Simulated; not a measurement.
## 1T-MgF2 monolayer in a perpendicular field

Aim: how the 1T-MgF2 monolayer screens a field along its normal, and what the field does to its bands. A positive field points along +c.

Calculated with an electronic-structure code; plane-wave DFT, PBE-D3(BJ), built-in PAW (set soft_1); PAW set soft_1.

Most raw output is cut from this account.

## (1) The starting structure

The cell holds 3 atoms: 2 F and 1 Mg. Its edges and angles: a = 3.100 Å, b = 3.100 Å, c = 34.589 Å, α = 90.0°, β = 90.0°, γ = 120.0°. Vacuum lies along c.

## (2) Relaxing the slab

The starting cell is a guess, so the in-plane lattice and the atoms are relaxed first, with the slab cut off from its images along the normal.

input.yaml

```yaml
crystal:
  lattice:
    - [3.1, 0.0, 0.0]
    - [-1.55, 2.6846787517, 0.0]
    - [0.0, 0.0, 34.5888543835]
  atoms:
    - { symbol: F, position: [0.6666666667, 0.3333333333, 0.4741411733] }
    - { symbol: Mg, position: [0.0, 0.0, 0.5] }
    - { symbol: F, position: [0.3333333333, 0.6666666667, 0.5258588267] }
  periodic: [true, true, false]
kpoints:
  mp_grid: { grid: [12, 12, 1] }
hamiltonian:
  xc: pbe
  dispersion: d3bj
  pseudopotentials: { kind: paw, paw: { folder: soft_1 } }
scf:
  occupations: { method: fermi_dirac, width: 0.05 }
  convergence: { dr2_threshold: 1.0e-09 }
relax:
  f_tol: 0.004
  max_steps: 90
  cell: {}
output:
  write_potential: true
  write_density: true
  volumetric_format: npy
```

On the command line:

```
dft run input.yaml --threads 2 --pin off --max-ram 3072MiB --backend cpu --events-out ev --progress --plain --runs-dir out
```

Elapsed: 15 s, on 2 threads of Arm Neoverse V1, shared host; peak memory 0.5 GiB; 28 s of CPU time.

Step by step:

| step | energy less that of the first step (eV) | largest force component (eV/Å) | volume (Å³) |
| --- | --- | --- | --- |
| 1 | 0.0000 | 0.5333 | 287.87 |
| 2 | -0.0228 | 0.2089 | 285.56 |
| 3 | -0.0269 | 0.0196 | 285.54 |
| 4 | -0.0270 | 0.0016 | 286.70 |
| 5 | -0.0269 | 0.0001 | 287.05 |
| 6* | -0.0267 | 0.0001 | 287.05 |

Relaxation steps marked * repeat the geometry before them on a plane-wave basis chosen anew for their cell, so energy and pressure can jump there.

Forces are held to the 12 operations that the run works with; a distortion that breaks them can't arise in this run.

| cell as run | before | after | change |
| --- | --- | --- | --- |
| a (Å) | 3.100 | 3.096 | -0.1 % |
| b (Å) | 3.100 | 3.096 | -0.1 % |

The atoms that moved most (Å, along periodic axes as changes of fractional coordinates times the final cell, across vacuum about the mean position):

| atom | dx | dy | dz | length |
| --- | --- | --- | --- | --- |
| F1 | 0.000 | 0.000 | -0.052 | 0.052 |
| F3 | 0.000 | 0.000 | 0.052 | 0.052 |

The relaxed structure:

```cif
data_structure
_symmetry_space_group_name_H-M 'P 1'
_symmetry_Int_Tables_number 1
_cell_length_a 3.0956
_cell_length_b 3.0956
_cell_length_c 34.5889
_cell_angle_alpha 90.000
_cell_angle_beta 90.000
_cell_angle_gamma 120.000
_cell_volume 287.05
loop_
_atom_site_label
_atom_site_type_symbol
_atom_site_fract_x
_atom_site_fract_y
_atom_site_fract_z
_atom_site_occupancy
F1 F 0.66667 0.33333 0.47264 1
Mg2 Mg 0.00000 0.00000 0.50000 1
F3 F 0.33333 0.66667 0.52736 1
```

Numbers from this step:

```
gap on the k-mesh : 7.499 eV
```

The lattice constant a goes from 3.100 to 3.096 Å.

## (3) Single point, field 0

A sawtooth potential applies the field, turning back in the middle of the vacuum. With the dipole correction the typed value is the field outside the slab. The induced dipole is small, so the SCF threshold is tight.

The cell differs from the one that the last finished run ended in (c 34.589 → 19.893 Å).

input.yaml

```yaml
crystal:
  lattice:
    - [3.0956096548, 0.0, 0.0]
    - [-1.5478048274, 2.6808766013, 0.0]
    - [0.0, 0.0, 19.8930275148]
  atoms:
    - { symbol: F, position: [0.6666666667, 0.3333333333, 0.4524198236] }
    - { symbol: Mg, position: [0.0, 0.0, 0.5] }
    - { symbol: F, position: [0.3333333333, 0.6666666667, 0.5475801764] }
kpoints:
  mp_grid: { grid: [18, 18, 1] }
  band_path:
    path: [[0, 0, 0], [0.5, 0, 0], [0.33333333, 0.33333333, 0], [0, 0, 0]]
    npoints: 16
hamiltonian:
  xc: pbe
  dispersion: d3bj
  pseudopotentials: { kind: paw, paw: { folder: soft_1 } }
scf:
  occupations: { method: fermi_dirac, width: 0.02585 }
  convergence: { dr2_threshold: 1.0e-10 }
efield:
  axis: 3
  dipole_correction: true
  ramp_position: 0.97
  ramp_width: 0.06
  amplitude: 0
output:
  dos: { projected: true, e_range: [-6, 5] }
  write_potential: true
  write_density: true
  volumetric_format: npy
  elf: true
```

Elapsed: 10 s, on 2 threads; peak memory 0.46 GiB.

This step gave:

```yaml
gap_on_the_k_mesh: 7.498 eV
dipole_along_the_normal: 5.00e-7 e·Å
gap_along_the_path: 7.496 eV
smallest_direct_gap_along_the_path: 7.737 eV
ionisation_energy_upper_face: 9.778 eV
electron_affinity_upper_face: 2.282 eV
gap_the_smaller_of_path_and_mesh: 7.496 eV
```

Running mean over a fixed 2.5 Å (it still follows the layers) of the planar mean; the ramp of the sawtooth is left out. Electron's electrostatic potential energy less the Fermi level against z:

| z (Å) | electron's electrostatic potential energy less the Fermi level (eV) |
| --- | --- |
| 3.0 | 5.98 |
| 3.5 | 5.98 |
| 4.0 | 5.98 |
| 4.5 | 5.98 |
| 5.0 | 5.98 |
| 5.5 | 5.98 |
| 6.0 | 5.98 |
| 6.5 | 5.96 |
| 7.0 | 5.85 |
| 7.5 | 4.92 |
| 8.0 | 2.66 |
| 8.5 | -0.389 |
| 9.0 | -4.07 |
| 9.5 | -6.80 |
| 10.0 | -7.93 |
| 10.5 | -6.31 |
| 11.0 | -3.33 |
| 11.5 | 0.361 |
| 12.0 | 3.21 |
| 12.5 | 5.25 |
| 13.0 | 5.89 |
| 13.5 | 5.96 |
| 14.0 | 5.98 |
| 14.5 | 5.98 |
| 15.0 | 5.98 |
| 15.5 | 5.98 |
| 16.0 | 5.98 |
| 16.5 | 5.98 |
| 17.0 | 5.98 |

The density of states has structure finer than the step of the table below, so its rows give means over 0.25 eV, whole bins alone (the curve runs from -6 to 5 eV). Peaks (eV: height): -5.970: 16.0, -5.750: 9.60, -5.170: 5.76, -4.540: 13.2, -4.370: 15.5, -3.820: 15.9.

Density of states against energy, zero at the Fermi level of the run, which the smearing sets inside the gap; means over each step:

energy (eV), density of states (states/eV a cell) and a bar:
```
    -5.75        4.1 #################
    -5.50        2.2 #########
    -5.25        3.6 ###############
    -5.00        2.6 ##########
    -4.75        2.0 ########
    -4.50        7.5 ##############################
    -4.25        6.7 ###########################
    -4.00        4.6 ##################
    -3.75        3.2 #############
    -3.50        0.0 
    -3.25        0.0 
    -3.00        0.0 
    -2.75        0.0 
    -2.50        0.0 
    -2.25        0.0 
    -2.00        0.0 
    -1.75        0.0 
    -1.50        0.0 
    -1.25        0.0 
    -1.00        0.0 
    -0.75        0.0 
    -0.50        0.0 
    -0.25        0.0 
     0.00        0.0 
     0.25        0.0 
     0.50        0.0 
     0.75        0.0 
     1.00        0.0 
     1.25        0.0 
     1.50        0.0 
     1.75        0.0 
     2.00        0.0 
     2.25        0.0 
     2.50        0.0 
     2.75        0.0 
     3.00        0.0 
     3.25        0.0 
     3.50        0.0 
     3.75        0.1 #
     4.00        0.2 #
     4.25        0.2 #
     4.50        0.2 #
     4.75        0.3 #
```

Projected DOS per atom over height of the atomic layer and energy from the Fermi level. Layers: F Mg F from below.

Ten even steps from '0' (0.00 states/eV) to '9' (2.91 states/eV), each cell a mean:
```
000
000
000
000
000
000
000
000
000
000
000
000
000
000
000
000
000
505
909
505
505
707
```
Columns: height of the atomic layer (Å) from 9 to 10.9; rows upwards: energy from the Fermi level (eV) from -5.96 to 4.93.

The electronic bands at the labelled points (eV, zero at the Fermi level of the run, which the smearing sets inside the gap):

| point | band 9 | band 10 | band 11 | band 12 | band 13 | band 14 | band 15 | band 16 |
| --- | --- | --- | --- | --- | --- | --- | --- | --- |
| Γ | -4.82 | -4.18 | -4.18 | -4.04 | 3.70 | 5.23 | 5.94 | 6.67 |
| halfway | -5.00 | -4.63 | -4.28 | -3.81 | 5.49 | 6.46 | 7.26 | 7.98 |
| M | -5.16 | -4.39 | -4.32 | -4.07 | 8.79 | 9.09 | 9.71 | 9.94 |
| halfway | -5.51 | -4.64 | -4.21 | -4.01 | 9.34 | 9.37 | 9.99 | 10.36 |
| K | -5.96 | -4.85 | -4.07 | -4.07 | 9.83 | 10.36 | 10.36 | 10.67 |
| halfway | -5.22 | -4.52 | -4.40 | -3.80 | 5.99 | 6.87 | 7.70 | 8.42 |
| Γ | -4.82 | -4.18 | -4.18 | -4.04 | 3.70 | 5.23 | 5.94 | 6.67 |

Electrostatic potential energy in the ca plane at fractional y = 0.000, with atoms of Mg within 0.2 Å of it. With pseudopotentials it is smooth inside the atoms' cores, unlike the true potential.

Values in eV, 5 rows by 16 columns, each cell a mean:
```
  2   2   2   2   2   2   2  -4 -26 -14   1   2   2   2   2   2
  2   2   2   2   2   2   2  -1  -8  -4   1   2   2   2   2   2
  2   2   2   2   2   2   2   0  -3  -1   2   2   2   2   2   2
  2   2   2   2   2   2   2  -2 -14  -6   1   2   2   2   2   2
  2   2   2   2   2   2   2  -6 -28 -16   0   2   2   2   2   2
```
Columns run along c (16.0 Å, from fractional 0.07 to 0.88 of the cell; values clipped at the 3rd and 97th percentile), rows up along a (3.1 Å). Atoms in or near the plane, at fractional coordinates: Mg at (0.50, 0.00).

ELF in the ca plane at fractional y = 0.000, with atoms of Mg within 0.2 Å of it. It is the smooth field of the valence electrons, not physical close to the nuclei.

Values, 5 rows by 16 columns, each cell a mean:
```
0.00 0.00 0.00 0.00 0.00 0.00 0.01 0.04 0.24 0.11 0.02 0.00 0.00 0.00 0.00 0.00
0.00 0.00 0.00 0.00 0.00 0.00 0.08 0.39 0.11 0.33 0.20 0.01 0.00 0.00 0.00 0.00
0.00 0.00 0.00 0.00 0.00 0.00 0.14 0.55 0.20 0.51 0.31 0.02 0.00 0.00 0.00 0.00
0.00 0.00 0.00 0.00 0.00 0.00 0.05 0.25 0.11 0.21 0.13 0.01 0.00 0.00 0.00 0.00
0.00 0.00 0.00 0.00 0.00 0.00 0.00 0.03 0.24 0.13 0.01 0.00 0.00 0.00 0.00 0.00
```
Columns run along c (16.0 Å, from fractional 0.07 to 0.88 of the cell), rows up along a (3.1 Å). Atoms in or near the plane, at fractional coordinates: Mg at (0.50, 0.00).

Valence density in the ca plane at fractional y = 0.000, with atoms of Mg within 0.2 Å of it. It is the smooth field of the valence electrons, not physical close to the nuclei.

Ten steps, logarithmic in the rise over the least value, from '0' (0 e/Å³) to '9' (22 e/Å³), each cell a mean:
```
00000000000000000000005884000000000000000000
00000000000000000000001331000000000000000000
00000000000000000000111111110000000000000000
00000000000000000001121111210000000000000000
00000000000000000000111111110000000000000000
00000000000000000000011111100000000000000000
00000000000000000000003663000000000000000000
00000000000000000000006996000000000000000000
```
Columns run along c (16.0 Å, from fractional 0.07 to 0.88 of the cell), rows up along a (3.1 Å). Atoms in or near the plane, at fractional coordinates: Mg at (0.50, 0.00).

The gap is 7.50 eV, with the valence edge 9.78 eV and the conduction edge 2.28 eV under the upper vacuum level.

## (4) Atoms held, field 0.1 V/Å

Edit input.yaml of step 3 so:

```diff
@@ -24,7 +24,6 @@
   dipole_correction: true
-  ramp_position: 0.97
-  ramp_width: 0.06
-  amplitude: 0
+  ramp_position: 0.913
+  ramp_width: 0.1739
+  amplitude: 0.1
 output:
-  dos: { projected: true, e_range: [-6, 5] }
   write_potential: true
@@ -32,2 +31 @@
   volumetric_format: npy
-  elf: true
```

Run time: 9.7 s. Hardware: 2 threads; peak memory 0.43 GiB; 19 s of CPU time.

The dipole is 0.00945 e·Å, and the gap 7.487 eV.

## (5) Single point, field -0.1 V/Å

Edit input.yaml of step 4 so:

```diff
@@ -26,3 +26,3 @@
   ramp_width: 0.1739
-  amplitude: 0.1
+  amplitude: -0.1
 output:
```

Wall time 9.7 s (2 threads); peak memory 0.43 GiB; 19 s of CPU time.

The dipole is -0.00945 e·Å, and the gap 7.487 eV.

## (6) Response, atoms held

This step: plane-wave DFT, PBE-D3(BJ), built-in PAW (set soft_1); response to a field along the normal, atoms held; PAW set soft_1.

The dipoles give the slope, and the difference of two potentials shows where the field is screened.

Numbers from this step:

| Property | Result |
| --- | --- |
| equivalent conductor thickness p/(ε₀AE) | 2.061 Å |
| distance between the outer atoms | 1.893 Å |

The dipole of the cell by applied field:

| applied field (V/Å) | dipole of the cell (e·Å) |
| --- | --- |
| -0.1000 | -0.00945 |
| 0.0000 | 5.0e-7 |
| 0.1000 | 0.00945 |

Local field over the applied field, running mean. From the potentials at -0.1 and 0.1 V/Å; running mean over 2.5 Å. The local field over applied field by z:

| z (Å) | local field over applied field |
| --- | --- |
| 4.13 | 1.000 |
| 4.57 | 1.000 |
| 4.86 | 1.000 |
| 5.30 | 0.999 |
| 5.75 | 0.998 |
| 6.19 | 0.993 |
| 6.48 | 0.984 |
| 6.93 | 0.953 |
| 7.37 | 0.885 |
| 7.81 | 0.789 |
| 8.10 | 0.721 |
| 8.55 | 0.624 |
| 8.99 | 0.542 |
| 9.28 | 0.491 |
| 9.73 | 0.443 |
| 10.17 | 0.443 |
| 10.61 | 0.491 |
| 10.90 | 0.542 |
| 11.35 | 0.624 |
| 11.79 | 0.721 |
| 12.08 | 0.789 |
| 12.53 | 0.885 |
| 12.97 | 0.953 |
| 13.41 | 0.984 |
| 13.70 | 0.993 |
| 14.15 | 0.998 |
| 14.59 | 0.999 |
| 15.03 | 1.000 |
| 15.32 | 1.000 |
| 15.77 | 1.000 |

Electrons, planar mean, per unit field. The induced electron density by z:

z (Å), induced electron density (e/Å³ per V/Å) and a bar from the least value:
```
     4.13    0.00000 ###############
     4.42    0.00000 ###############
     4.72    0.00000 ###############
     5.01    0.00000 ###############
     5.45    0.00000 ###############
     5.75    0.00001 ###############
     6.04    0.00002 ###############
     6.34    0.00004 ###############
     6.63    0.00008 ###############
     6.93    0.00019 ################
     7.22    0.00040 #################
     7.52    0.00081 ###################
     7.96    0.00205 #########################
     8.25    0.00309 ##############################
     8.55    0.00273 ############################
     8.84    0.00038 #################
     9.14    0.00099 ####################
     9.43   -0.00086 ###########
     9.73   -0.00084 ###########
    10.17    0.00084 ###################
    10.46    0.00086 ###################
    10.76   -0.00099 ##########
    11.05   -0.00038 #############
    11.35   -0.00273 ##
    11.64   -0.00309 
    11.94   -0.00205 #####
    12.38   -0.00081 ###########
    12.67   -0.00040 #############
    12.97   -0.00019 ##############
    13.26   -0.00008 ###############
    13.56   -0.00004 ###############
    13.85   -0.00002 ###############
    14.15   -0.00001 ###############
    14.44    0.00000 ###############
    14.88    0.00000 ###############
    15.18    0.00000 ###############
    15.47    0.00000 ###############
    15.77    0.00000 ###############
```

The smaller of the gaps on the path and on the k-mesh, counted as 0 under 0.03 eV; in a wide-gap layer a fall can come from a state in the tilted vacuum. The gap stays at 7.49 eV for applied field from -0.1 to 0.1 V/Å.

By hand: between -0.1 and 0.1 V/Å the dipole changes by 0.01891 e·Å, a slope of 0.09453 e·Å²/V. A perfect conductor of thickness t has p = ε₀AEt, so t = 180.95 × 0.09453 / 8.299 = 2.06 Å (e/ε₀ = 180.95 V·Å, A in Å²).

The induced dipole is that of a conductor 2.06 Å thick.

## (7) Summary of results

| Item | Value |
| --- | --- |
| gap without field | 7.50 eV |
| ionisation energy, upper face | 9.78 eV |
| electron affinity, upper face | 2.28 eV |
| equivalent conductor thickness, atoms held | 2.06 Å |

What this shows: The induced dipole equals that of a perfect conductor 2.06 Å thick, while the outer atoms lie 1.89 Å apart; an out-of-plane ε follows only once a thickness t is chosen, by 1 − 1/ε = 2.06 Å / t. The gap stays within 0.01 eV of 7.50 eV over the fields run, up to 0.1 V/Å in size. Semilocal functionals give gaps that are too small, and excitons are not included.

[Logs are printed without paths, hosts, clocks, repeated set-up lines and the standing remarks that a program may print on its own settings, such as how far it seeks lower states.]

[Hosts, paths, dates, database ids (printed as entryN), source tags and the programs' standing remarks are cut or masked in the printed files.]

[Maps of the electrostatic potential energy from the program leave out the sawtooth potential of an applied field or a dipole correction, so their vacuum need not be flat; planar profiles and work functions include it.]
